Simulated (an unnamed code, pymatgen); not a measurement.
**Powder patterns of Ta3TlB with pymatgen**

Aim: the powder lines of Ta3TlB, from the structure by a short script. A made-up structure: cell and coordinates come from a PBEsol relaxation of a made-up starting structure.

Library: pymatgen 2026.9.24; kinematic powder neutron diffraction, constant wavelength, bound coherent scattering lengths of natural elements, Lorentz factor 1/(sin² θ cos θ), nuclear scattering alone.

## Run 1: neutrons of λ = 1.494 Å (absorption by B left out)

run.py:

```python
from pymatgen.analysis.diffraction.neutron import NDCalculator
from pymatgen.core import Lattice, Structure

s = Structure.from_spacegroup(
    "Pm-3m", Lattice.cubic(4.36345),
    ["Tl", "Ta", "B"],
    [[0, 0, 0],
     [0.5, 0.5, 0],
     [0.5, 0.5, 0.5]], tol=1e-3)
print(s.composition.formula, "|", len(s), "sites | density %.3f g/cm^3" % s.density)
calc = NDCalculator(wavelength=1.494, debye_waller_factors={"Tl": 0.64, "Ta": 0.73, "B": 1.69})
pat = calc.get_pattern(s, two_theta_range=(5, 125))
rows = sorted(zip(pat.y, pat.x, pat.d_hkls, pat.hkls), key=lambda r: -r[0])[:25]
print("the strongest lines\n     I   2theta       d  hkl")
for i, tt, d, hkls in rows:
    print("%6.1f %8.3f %7.4f  " % (i, tt, d) + " ".join("(" + " ".join(map(str, h["hkl"])) + ")x%d" % h["multiplicity"] for h in hkls))
```

```console
$ python run.py
```

```text
Ta3 Tl1 B1 | 5 sites | density 15.151 g/cm^3
the strongest lines
     I   2theta       d  hkl
 100.0   40.045  2.1817  (2 0 0)x6
  98.3   57.922  1.5427  (2 2 0)x12
  89.0   34.497  2.5192  (1 1 1)x8
  82.3   99.922  0.9757  (4 2 0)x24
  75.9   69.192  1.3156  (3 1 1)x24
  74.3  114.002  0.8907  (4 2 2)x24
  48.6   96.528  1.0010  (3 3 1)x24
  43.5   72.746  1.2596  (2 2 2)x8
  24.8   86.436  1.0909  (4 0 0)x6
  16.7   28.022  3.0854  (1 1 0)x12
  10.4   49.586  1.7814  (2 1 1)x24
   8.0   79.666  1.1662  (3 2 1)x48
   6.9  121.601  0.8557  (4 3 1)x48 (5 1 0)x24
   5.9   65.553  1.3798  (3 1 0)x24
   4.6   93.157  1.0285  (3 3 0)x12 (4 1 1)x24
   3.8   19.715  4.3634  (1 0 0)x6
   2.5  106.830  0.9303  (3 3 2)x24
   2.5   45.015  1.9514  (2 1 0)x24
   1.4   61.806  1.4545  (3 0 0)x6 (2 2 1)x24
   0.8   89.797  1.0583  (4 1 0)x24 (3 2 2)x24
   0.6   76.231  1.2102  (3 2 0)x24
   0.5  103.351  0.9522  (4 2 1)x48
   0.2  117.735  0.8727  (5 0 0)x6 (4 3 0)x24
```

Run time: 1.3 s on 4 threads of AMD EPYC 7B13 (Zen 3) (shared host), peak memory 0.16 GiB.

23 lines are printed; the strongest is 200 at 40.05° (d = 2.182 Å).

**Reading.** The cell of run 1 is cubic, Pm-3m. In the true structure no condition holds for general hkl: the lattice is primitive. The space group sets no further condition on zones or rows. Absences alone leave P23, Pm-3, P432, P-43m and Pm-3m; intensities must choose among them.

[Logs are printed without paths, hosts, clocks, repeated set-up lines and the standing remarks that a program may print on its own settings, such as how far it seeks lower states.]

[A formula made up here can match a known compound.]
